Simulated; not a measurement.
# Al-Zn-Al stack of (111) layers: electron–phonon coupling and resistivity

Aim: how strongly do electrons couple to phonons in Al-Zn-Al stack of (111) layers, and what resistivity does that give?

Calculated with an electronic-structure code; DFT PBEsol, scalar-relativistic, plane waves, PAW.

## 1. The structure

The cell holds 3 atoms: 2 Al and 1 Zn. Its edges and angles: a = 2.776 Å, b = 2.776 Å, c = 15.533 Å, α = 90.0°, β = 90.0°, γ = 120.0°. Vacuum lies along c.

## 2. Relaxation

The structure is brought to rest under this functional.

input.yaml

```yaml
crystal:
  lattice:
    - [2.77596, 0.0, 0.0]
    - [-1.38798, 2.40405, 0.0]
    - [0.0, 0.0, 15.53312]
  atoms:
    - { symbol: Al, position: [0.0, 0.0, 0.35408212] }
    - { symbol: Zn, position: [0.33333333, 0.66666667, 0.5] }
    - { symbol: Al, position: [0.66666667, 0.33333333, 0.64591788] }
  periodic: [true, true, false]
kpoints:
  mp_grid: { grid: [12, 12, 1] }
hamiltonian:
  xc: pbesol
scf:
  occupations: { method: gaussian, width: 0.1 }
output:
  forces: true
  stress: true
  eigenvalues: true
relax:
  adjacent_minimum: "off"
  f_tol: 0.005
  max_steps: 80
  cell: { stress_2d_tol: 0.02 }
```

The run is started by

```sh
$ dft run input.yaml --threads 4 --pin off --max-ram 16384MiB --backend cpu --events-out ev --progress --plain --runs-dir out
```

Numbers of over 12 decimals in the logs are rounded to 6 here.

The program printed:

```text
Warning: crystal.periodic: the lattice vector that does not repeat stood 0.000° off the slab's normal, 15.533 Å along it as the deck builds it. The run solves the slab on a vector along the normal, 32.866 Å long, with every atom where it was (on the deck's vector they left 11.00 Å outside them, and the widest stretch free of ions among them is 2.27 Å). A fractional position that the run reports is one of the run's ce [...]
crystal.periodic: the lattice vector that does not repeat stood 0.000° off the slab's normal, 15.533 Å along it as the deck builds it. The run solves the slab on a vector along the normal, 32.866 Å long, with every atom where it was (on the deck's vector they left 11.00 Å outside them, and the widest stretch free of ions among them is 2.27 Å). A fractional position that the run reports is one of the run's cell, which [...]
Engine: dft, aarch64-unknown-linux-gnu
Pseudopotentials: kind: paw
Pseudopotential: Al, paw, valence charge 3, recommended cutoff 420 eV (normal), Al.paw
Pseudopotential: Zn, paw, valence charge 12, recommended cutoff 420 eV (normal), Zn.paw
Functional definition: PBEsol
  exchange = pbesol_x
  correlation = pbesol_c
Crystal: 3 atoms, lattice volume = 219.334 Å³
Basis set: ecut = 420 eV, 4333 PW (Γ), exchange–correlation on 40×40×450 points (8 copies of the dense FFT grid, shifted against one another)
Bands: 13, of which v1, the nominal top of the filled ones, is band 9 counted from 1 (8 counted from 0)
Symmetry: 12 space group operations
Space group: P-3m1 (ITA 164), of the structure as read, at distance tolerance 6.0e-5 Å
k-points: 19 of 144
Non-local potential: Al, projectors of the file, l = 0: 2, l = 1: 2, l = 2: 1
Non-local potential: Zn, projectors of the file, l = 0: 2, l = 1: 2, l = 2: 3, l = 3: 1
PAW form: soft (Blöchl's): semilocal exchange-correlation on the pseudo side does not see the compensation charge
PAW frozen core: Al, regenerated for the run's functional, and the local potential with it (the file was generated under x = pbe(κ = 0.804, μ = 0.219515), c = pbe(β = 0.066725))
PAW frozen core: Zn, regenerated for the run's functional, and the local potential with it (the file was generated under x = pbe(κ = 0.804, μ = 0.219515), c = pbe(β = 0.066725))
PAW one-centre angular grid: Al, 110 points (default); XC on 64 Gauss nodes
PAW one-centre angular grid: Zn, 590 points (default); XC on 64 Gauss nodes
Initial density: superposition of atomic densities (neutral atoms: chi_scale 0, normalization atom), corrected by the library's trained network
Initial wavefunctions: pseudopotential atomic-orbital guess
Functional: x = pbesol(κ = 0.804, μ = 0.123457), c = pbesol(β = 0.046)
SCF iter   1: F=—  HF=-4329.232539 eV  |F-HF|=—  |Δ(HF+E_count)|=         —  Δρ=2.09e-3  dr2=1.06e-1  ethr=1.77e-3  ⟨swp⟩=12.8  Hψ=2697  notcnv=0
preconditioner: auto → LDOS  [metal: Δε(μ)=0.103 eV  Ē_g=9.110 eV  σ=0.100 eV  W_gap=0.46  n_scr=18 (ndim 8)  ℏωp=10.6 eV  f_vac=0.712  D(μ)=0.77/eV (n_scr^D=8)  β→1.0]
SCF iter   2: F=—  HF=-4329.226245 eV  |F-HF|=—  |Δ(HF+E_count)|=   6.29e-3  Δρ=1.71e-3  dr2=5.61e-2  ethr=5.89e-4  ⟨swp⟩=2.9  Hψ=535  notcnv=0  defer=2
SCF iter   3: F=—  HF=-4329.219489 eV  |F-HF|=—  |Δ(HF+E_count)|=   6.76e-3  Δρ=1.85e-4  dr2=4.80e-4  ethr=3.12e-4  ⟨swp⟩=2.1  Hψ=371  notcnv=0  defer=2
SCF iter   4: F=—  HF=-4329.219541 eV  |F-HF|=—  |Δ(HF+E_count)|=   5.19e-5  Δρ=2.02e-4  dr2=5.22e-5  ethr=2.66e-6  ⟨swp⟩=3.4  Hψ=606  notcnv=0  defer=2
SCF iter   5: F=—  HF=-4329.219535 eV  |F-HF|=—  |Δ(HF+E_count)|=   6.37e-6  Δρ=1.23e-4  dr2=2.02e-5  ethr=2.90e-7  ⟨swp⟩=2.9  Hψ=536  notcnv=0  defer=2
SCF iter   6: F=—  HF=-4329.219526 eV  |F-HF|=—  |Δ(HF+E_count)|=   9.10e-6  Δρ=3.39e-5  dr2=1.57e-6  ethr=1.12e-7  ⟨swp⟩=2.3  Hψ=392  notcnv=0  defer=2
SCF iter   7: F=—  HF=-4329.219525 eV  |F-HF|=—  |Δ(HF+E_count)|=   6.26e-7  Δρ=8.91e-6  dr2=1.00e-7  ethr=8.74e-9  ⟨swp⟩=3.0  Hψ=507  notcnv=0  defer=2
iter 8 did not close the SCF: its close was put off until two iterations running show no level that it waits for move by more than its bar (scf_convergence_deferred on its scf_iter line)
SCF iter   8: F=-4329.219525 eV  HF=-4329.219525 eV  |F-HF|=1.55e-9  |Δ(HF+E_count)|=   1.47e-8  Δρ=7.45e-7  dr2=6.51e-10  ethr=5.56e-10  ⟨swp⟩=11.8  Hψ=1776  notcnv=0
iter 9 did not close the SCF: its close was put off until two iterations running show no level that it waits for move by more than its bar (scf_convergence_deferred on its scf_iter line)
SCF iter   9: F=-4329.219525 eV  HF=-4329.219525 eV  |F-HF|=1.82e-12  |Δ(HF+E_count)|=   2.22e-9  Δρ=1.01e-7  dr2=2.42e-11  ethr=3.61e-12  ⟨swp⟩=2.3  Hψ=843  notcnv=0
SCF iter  10: F=-4329.219525 eV  HF=-4329.219525 eV  |F-HF|=9.09e-12  |Δ(HF+E_count)|=  4.64e-11  Δρ=5.81e-9  dr2=1.83e-13  ethr=1.00e-12  ⟨swp⟩=2.1  Hψ=813  notcnv=0
SCF 1 converged in 10 iterations: F = -4329.219525 eV  dr2 = 1.83e-13
  greatest PAW one-centre occupation: 0.980 electrons in one spin orbital (limit 2), on the Zn atom at site 1 (counted from 0), in its partial waves of l = 2
relax step   1: F+E_penalty+E_count = -4329.21952501 eV  Δ(F+E_penalty+E_count) = +0.000e0 eV  max|allowed force component| = 6.038e-2 eV/Å  Δτ_max = 0.0000 Å  P = -1.811 N/m  Ω = 219.334 Å³  fix = [c, alpha, beta]  reactions: c +0.000 N/m  (10 SCF iters, dr2 threshold 1.00e-7 eV, accepted)
Crystal: 3 atoms, lattice volume = 215.324 Å³
Basis set: ecut = 420 eV, 4243 PW (Γ), exchange–correlation on 40×40×450 points (8 copies of the dense FFT grid, shifted against one another)
Initial density: handed on by an earlier stage of this run
Initial wavefunctions: those handed on with the density
iter 1 solved again at ethr=5.48e-5 eV; its pass at ethr=3.10e-3 eV (dr2=9.87e-3 eV) is discarded
SCF iter   1: F=—  HF=-4329.233376 eV  |F-HF|=—  |Δ(HF+E_count)|=         —  Δρ=9.62e-4  dr2=9.42e-3  ethr=5.48e-5  ⟨swp⟩=2.1  Hψ=2490  notcnv=0
preconditioner: auto → LDOS  [metal: Δε(μ)=0.094 eV  Ē_g=8.938 eV  σ=0.100 eV  W_gap=0.47  n_scr=18 (ndim 8)  ℏωp=10.7 eV  f_vac=0.711  D(μ)=1.40/eV (n_scr^D=10)  β→1.0]
SCF iter   2: F=—  HF=-4329.231558 eV  |F-HF|=—  |Δ(HF+E_count)|=   1.82e-3  Δρ=4.80e-4  dr2=6.47e-4  ethr=5.23e-5  ⟨swp⟩=2.4  Hψ=371  notcnv=0
SCF iter   3: F=—  HF=-4329.231689 eV  |F-HF|=—  |Δ(HF+E_count)|=   1.31e-4  Δρ=3.93e-4  dr2=6.07e-4  ethr=3.59e-6  ⟨swp⟩=2.5  Hψ=516  notcnv=0
SCF iter   4: F=—  HF=-4329.231596 eV  |F-HF|=—  |Δ(HF+E_count)|=   9.30e-5  Δρ=2.12e-4  dr2=5.45e-5  ethr=3.37e-6  ⟨swp⟩=2.1  Hψ=400  notcnv=0
[...]
Crystal: 3 atoms, lattice volume = 213.518 Å³
Basis set: ecut = 420 eV, 4171 PW (Γ), exchange–correlation on 40×40×450 points (8 copies of the dense FFT grid, shifted against one another)
iter 1 solved again at ethr=7.72e-6 eV; its pass at ethr=3.10e-3 eV (dr2=1.39e-3 eV) is discarded
SCF iter   1: F=—  HF=-4329.232927 eV  |F-HF|=—  |Δ(HF+E_count)|=         —  Δρ=4.47e-4  dr2=1.34e-3  ethr=7.72e-6  ⟨swp⟩=3.3  Hψ=2437  notcnv=0
preconditioner: auto → LDOS  [metal: Δε(μ)=0.049 eV  Ē_g=8.984 eV  σ=0.100 eV  W_gap=0.27  n_scr=18 (ndim 8)  ℏωp=10.8 eV  f_vac=0.711  D(μ)=1.46/eV (n_scr^D=10)  β→1.0]
SCF iter   2: F=—  HF=-4329.232604 eV  |F-HF|=—  |Δ(HF+E_count)|=   3.23e-4  Δρ=3.37e-4  dr2=1.28e-4  ethr=7.45e-6  ⟨swp⟩=2.2  Hψ=434  notcnv=0
SCF iter   3: F=—  HF=-4329.232702 eV  |F-HF|=—  |Δ(HF+E_count)|=   9.77e-5  Δρ=4.29e-4  dr2=2.77e-4  ethr=7.08e-7  ⟨swp⟩=3.1  Hψ=587  notcnv=0
SCF iter   4: F=—  HF=-4329.232588 eV  |F-HF|=—  |Δ(HF+E_count)|=   1.14e-4  Δρ=2.15e-5  dr2=4.00e-6  ethr=7.08e-7  ⟨swp⟩=2.3  Hψ=416  notcnv=0
SCF iter   5: F=—  HF=-4329.232590 eV  |F-HF|=—  |Δ(HF+E_count)|=   1.90e-6  Δρ=1.29e-5  dr2=7.29e-7  ethr=2.22e-8  ⟨swp⟩=3.1  Hψ=562  notcnv=0
iter 6 did not close the SCF: its close was put off until two iterations running show no level that it waits for move by more than its bar (scf_convergence_deferred on its scf_iter line)
SCF iter   6: F=-4329.232590 eV  HF=-4329.232590 eV  |F-HF|=3.56e-8  |Δ(HF+E_count)|=   4.79e-8  Δρ=1.82e-6  dr2=6.00e-9  ethr=1.67e-9  ⟨swp⟩=11.0  Hψ=1850  notcnv=0
iter 7 did not close the SCF: its close was put off until two iterations running show no level that it waits for move by more than its bar (scf_convergence_deferred on its scf_iter line)
SCF iter   7: F=-4329.232590 eV  HF=-4329.232590 eV  |F-HF|=1.54e-9  |Δ(HF+E_count)|=   3.86e-8  Δρ=3.15e-7  dr2=2.09e-10  ethr=3.33e-11  ⟨swp⟩=2.7  Hψ=937  notcnv=0
SCF iter   8: F=-4329.232590 eV  HF=-4329.232590 eV  |F-HF|=2.56e-10  |Δ(HF+E_count)|=   1.41e-9  Δρ=7.20e-8  dr2=1.56e-11  ethr=1.16e-12  ⟨swp⟩=1.6  Hψ=910  notcnv=0
SCF 3 converged in 8 iterations: F = -4329.232590 eV  dr2 = 1.56e-11
relax step   3: F+E_penalty+E_count = -4329.23258966 eV  Δ(F+E_penalty+E_count) = -1.012e-3 eV  max|allowed force component| = 1.275e-3 eV/Å  Δτ_max = 0.0078 Å  P = +0.156 N/m  Ω = 213.518 Å³  energy of the carried Pulay correction = +6.151e-4 eV  fix = [c, alpha, beta]  reactions: c +0.000 N/m  (8 SCF iters, dr2 threshold 3.00e-7 eV, accepted)
[...]
relax step   4: F+E_penalty+E_count = -4329.23260870 eV  Δ(F+E_penalty+E_count) = -1.905e-5 eV  max|allowed force component| = 4.966e-4 eV/Å  Δτ_max = 0.0010 Å  P = +0.011 N/m  Ω = 213.856 Å³  energy of the carried Pulay correction = +5.789e-4 eV  fix = [c, alpha, beta]  reactions: c +0.000 N/m  (7 SCF iters, dr2 threshold 2.87e-8 eV, accepted)
Initial wavefunctions: pseudopotential atomic-orbital guess (no wavefunctions were taken with the density)
iter 1 solved again at ethr=4.58e-6 eV; its pass at ethr=3.10e-3 eV (dr2=8.25e-4 eV) is discarded
SCF iter   1: F=—  HF=-4329.232104 eV  |F-HF|=—  |Δ(HF+E_count)|=         —  Δρ=1.45e-5  dr2=1.12e-7  ethr=4.58e-6  ⟨swp⟩=4.1  Hψ=3568  notcnv=0
eigensolver tolerance schedule: the retry pair's looser diagonalisation over-reported the residual by 7373.12 of it (diagonalisation noise at an unbounded share of the residual, at the tolerance the schedule requests for it); recorded, not acted on — ethr = c·dr2/N_el stays at c = 1.0e-1
preconditioner: auto → LDOS  [metal: Δε(μ)=0.060 eV  Ē_g=8.993 eV  σ=0.100 eV  W_gap=0.33  n_scr=18 (ndim 8)  ℏωp=10.8 eV  f_vac=0.711  D(μ)=1.40/eV (n_scr^D=10)  β→1.0]
SCF iter   2: F=—  HF=-4329.232110 eV  |F-HF|=—  |Δ(HF+E_count)|=   5.46e-6  Δρ=2.56e-5  dr2=9.63e-7  ethr=6.21e-10  ⟨swp⟩=5.2  Hψ=905  notcnv=0
SCF iter   3: F=—  HF=-4329.232110 eV  |F-HF|=—  |Δ(HF+E_count)|=   2.99e-7  Δρ=2.00e-5  dr2=4.69e-7  ethr=6.21e-10  ⟨swp⟩=3.7  Hψ=556  notcnv=0
SCF iter   4: F=—  HF=-4329.232109 eV  |F-HF|=—  |Δ(HF+E_count)|=   1.29e-7  Δρ=6.98e-6  dr2=5.91e-8  ethr=6.21e-10  ⟨swp⟩=2.9  Hψ=488  notcnv=0
SCF iter   5: F=—  HF=-4329.232109 eV  |F-HF|=—  |Δ(HF+E_count)|=  5.36e-10  Δρ=1.69e-6  dr2=3.22e-9  ethr=3.28e-10  ⟨swp⟩=2.5  Hψ=393  notcnv=0
SCF iter   6: F=—  HF=-4329.232109 eV  |F-HF|=—  |Δ(HF+E_count)|=   3.87e-9  Δρ=2.17e-7  dr2=5.61e-11  ethr=1.79e-11  ⟨swp⟩=3.1  Hψ=516  notcnv=0
SCF iter   7: F=-4329.232109 eV  HF=-4329.232109 eV  |F-HF|=7.28e-12  |Δ(HF+E_count)|=  4.76e-10  Δρ=1.13e-8  dr2=5.12e-13  ethr=1.00e-12  ⟨swp⟩=11.3  Hψ=2332  notcnv=0
SCF 5 converged in 7 iterations: F = -4329.232109 eV  dr2 = 5.12e-13
relax step   5: F+E_penalty+E_count = -4329.23210949 eV  Δ(F+E_penalty+E_count) = +4.992e-4 eV  max|allowed force component| = 5.076e-4 eV/Å  Δτ_max = 0.0000 Å  P = -0.005 N/m  Ω = 213.856 Å³  fix = [c, alpha, beta]  reactions: c -0.000 N/m  stress off target by 5.22e-3 N/m on what of the cell is left free  SCF on the basis re-selected at this cell (its energy is not comparable with the rows above)  (7 SCF iters)
basis re-selected at this cell: Δ(F+E_penalty+E_count) = +4.992e-4 eV, ΔP = -0.016 N/m vs the last step (what re-selecting the basis moved, of the pressure what is left beyond the Pulay correction that the steps carried, after the strain that the cell walked since its last selection, with what the two solves' SCF thresholds leave and, on support functions, any second-order correction that the steps lacked; it is no m [...]
SCF converged after 7 iterations
Free energy (F): -4329.232109 eV
Harris-Foulkes:  -4329.232109 eV  (|F-HF|=7.28e-12)
Internal energy: -4329.225106 eV  (E = F + TS)
E sigma→0 (E₀):  -4329.228608 eV
Entropy (-TS):   -0.007003 eV (-2.334 meV/atom)
Fermi energy:    -3.896206 eV
--- Per-component energies (eV) ---
  E_band       = -181.014909
  E_kinetic    = 175.735484
  E_local      = -31639.151078  (includes V_loc(G=0)·N_el)
  E_nonlocal   = 632.260538
  E_hartree    = 15578.572549
  E_xc         = -214.299655
  E_vxc        = -110.488605  (∫ρ·V_xc dr)
  E_paw        = -2696.293178  (= ΣΔE_a)
  E_vpaw       = -396.515947  (= ΣTr[D̂ρ^β])
  E_aug_tail   = -0.000345  (compensation charges beyond the density's cutoff)
  E_ewald      = 13833.114946
  E_core_change = 0.835633  (= ΣΔE_core)
  E_smearing   = -0.007003  (= −TS)
  E_closure    = 0.000000  (closes the sum)
  Σ components = -4329.232109   (vs F -4329.232109, Δ=0.00e0)
--- Forces (eV/Å), atoms counted from 1 ---
  atom   1  Al     0.00000000    -0.00000000     0.00050763
  atom   2  Zn     0.00000000     0.00000000     0.00000000
  atom   3  Al     0.00000000     0.00000000    -0.00050763
  max |Σ_I F_I| component: 2.10e-30 eV/Å
--- 2D stress c σ (N/m, compression-positive) ---
       -0.005222      -0.000000      -0.000000
        0.000000      -0.005222      -0.000000
       -0.000000      -0.000000      -0.000000
  P = ½ c Tr σ = -0.0052 N/m
--- Band table (eV; the first three rows and the last of 19) ---
  k-point 0: bands = [... 5 lower, -11.2508, -11.2508, -9.8894, -7.0678, -3.1685, -0.9874 (-0.9879°), 0.0037, 0.4545]
  k-point 1: bands = [... 5 lower, -11.2696, -11.2588, -9.7478, -6.8654, -3.0063, -0.8027 (-0.8032°), 0.1853, 0.6382]
  k-point 2: bands = [... 5 lower, -11.2807, -11.2641, -9.2983, -6.2765, -2.5210, -0.2608 (-0.2613°), 0.7299, 1.1800]
  k-point 18: bands = [... 5 lower, -5.8628, -5.4833, -5.4833, -5.4027, -3.9855, -3.9855, -1.3329, -1.2591]
  ° read free of the cell's end (the report's vacuum.weakly_bound_levels)
--- Relaxed structure (4 steps of the walk, 4 accepted, 1 SCFs on fresh bases) ---
  F+E_penalty+E_count = -4329.23210949 eV   max|allowed force component| = 5.076e-4 eV/Å   (the final SCF, on the basis selected at the relaxed cell)
  cell:  # Å, volume = 213.8560 Å³
    - [2.741072, 0.0, 0]
    - [-1.370536, 2.373838, 0]
    - [0, 0, 32.866240]
  atoms:
    - { symbol: Al, position: [0, 0, 0.166292] }
    - { symbol: Zn, position: [0.333333, 0.666667, 0.236308] }
    - { symbol: Al, position: [0.666667, 0.333333, 0.306324] }
```

Run time: 8.3 s. Hardware: 4 threads of Arm Neoverse V1, shared host; peak memory 0.52 GiB.

Relaxation path:

```csv
step,energy less that of the first step (eV),largest force component (eV/Å),volume (Å³)
1,0.0000,0.0604,219.33
2,-0.0121,0.0106,215.32
3,-0.0131,0.0013,213.52
4,-0.0131,0.0005,213.86
5*,-0.0126,0.0005,213.86
```

Relaxation steps marked * repeat the geometry before them on a plane-wave basis chosen anew for their cell, so energy and pressure can jump there.

The run keeps the 12 symmetry operations that it works with, so distortions that break them were not tested.

```csv
cell as run,before,after,change
a (Å),2.776,2.741,-1.3 %
b (Å),2.776,2.741,-1.3 %
```

The atoms that moved most (Å, along periodic axes as changes of fractional coordinates times the final cell, across vacuum about the mean position):

```csv
atom,dx,dy,dz,length
Al3,0.000,0.000,0.035,0.035
Al1,0.000,0.000,-0.035,0.035
```

The relaxed structure:

```cif
data_structure
_symmetry_space_group_name_H-M 'P 1'
_symmetry_Int_Tables_number 1
_cell_length_a 2.7411
_cell_length_b 2.7411
_cell_length_c 32.8662
_cell_angle_alpha 90.000
_cell_angle_beta 90.000
_cell_angle_gamma 120.000
_cell_volume 213.86
loop_
_atom_site_label
_atom_site_type_symbol
_atom_site_fract_x
_atom_site_fract_y
_atom_site_fract_z
_atom_site_occupancy
Al1 Al 0.00000 0.00000 0.16629 1
Zn2 Zn 0.33333 0.66667 0.23631 1
Al3 Al 0.66667 0.33333 0.30632 1
```

This step gave:

| Quantity | Value |
| --- | --- |
| metallic on mesh | yes |
| gap on the k-mesh | 0 eV |

The relaxation ends with a largest force component of 5.1e-4 eV/Å.

## 3. Tight relaxation

Residual forces and stress shift phonon frequencies, so the cell is relaxed again, with tight thresholds and the mesh and smearing of this input.

input.yaml

```yaml
crystal:
  lattice:
    - [2.7410718305, 0.0, 0.0]
    - [-1.3705359153, 2.3738378388, 0.0]
    - [0.0, 0.0, 32.8662397607]
  atoms:
    - { symbol: Al, position: [0.0, 0.0, 0.166292307] }
    - { symbol: Zn, position: [0.3333333333, 0.6666666667, 0.2363081404] }
    - { symbol: Al, position: [0.6666666667, 0.3333333333, 0.3063239739] }
  periodic: [true, true, false]
kpoints:
  mp_grid: { grid: [12, 12, 1] }
hamiltonian:
  xc: pbesol
scf:
  occupations: { method: methfessel_paxton, width: 0.2 }
output:
  forces: true
  stress: true
  eigenvalues: true
relax:
  adjacent_minimum: "off"
  f_tol: 0.001
  max_steps: 60
  cell: { stress_2d_tol: 0.002 }
```

The program printed:

```text
[the first part of the log is left out]
  E_vpaw       = -396.512129  (= ΣTr[D̂ρ^β])
  E_aug_tail   = -0.000345  (compensation charges beyond the density's cutoff)
  E_ewald      = 13833.114946
  E_core_change = 0.835633  (= ΣΔE_core)
  E_smearing   = -0.001454  (= −TS)
  E_closure    = 0.000000  (closes the sum)
  Σ components = -4329.229595   (vs F -4329.229595, Δ=0.00e0)
--- Forces (eV/Å), atoms counted from 1 ---
  atom   1  Al    -0.00000000    -0.00000000    -0.00071819
  atom   2  Zn     0.00000000     0.00000000     0.00000000
[...]
P = ½ c Tr σ = 0.0004 N/m
--- Band table (eV; the first three rows and the last of 19) ---
[...]
° read free of the cell's end (the report's vacuum.weakly_bound_levels)
--- Relaxed structure (1 steps of the walk, 1 accepted, 1 SCFs on fresh bases) ---
[...]
cell:  # Å, volume = 213.8560 Å³
    - [2.741072, 2.88674899008579e-11, 0.0]
    - [-1.370536, 2.373838, 0.0]
    - [0.0, 0.0, 32.8662397607]
  atoms:
    - { symbol: Al, position: [0.0, 0.0, 0.166292] }
    - { symbol: Zn, position: [0.333333, 0.666667, 0.236308] }
    - { symbol: Al, position: [0.666667, 0.333333, 0.306324] }
```

Wall time 3.7 s (4 threads); peak memory 0.5 GiB.

Little changed from the start: no atom moved by 0.005 Å and no cell edge by 0.1 %.

(Continued in part 2 of 4.)

[Logs are printed without paths, hosts, clocks, repeated set-up lines and the standing remarks that a program may print on its own settings, such as how far it seeks lower states.]

[Hosts, paths, dates, database ids (printed as entryN), source tags and the programs' standing remarks are cut or masked in the printed files.]
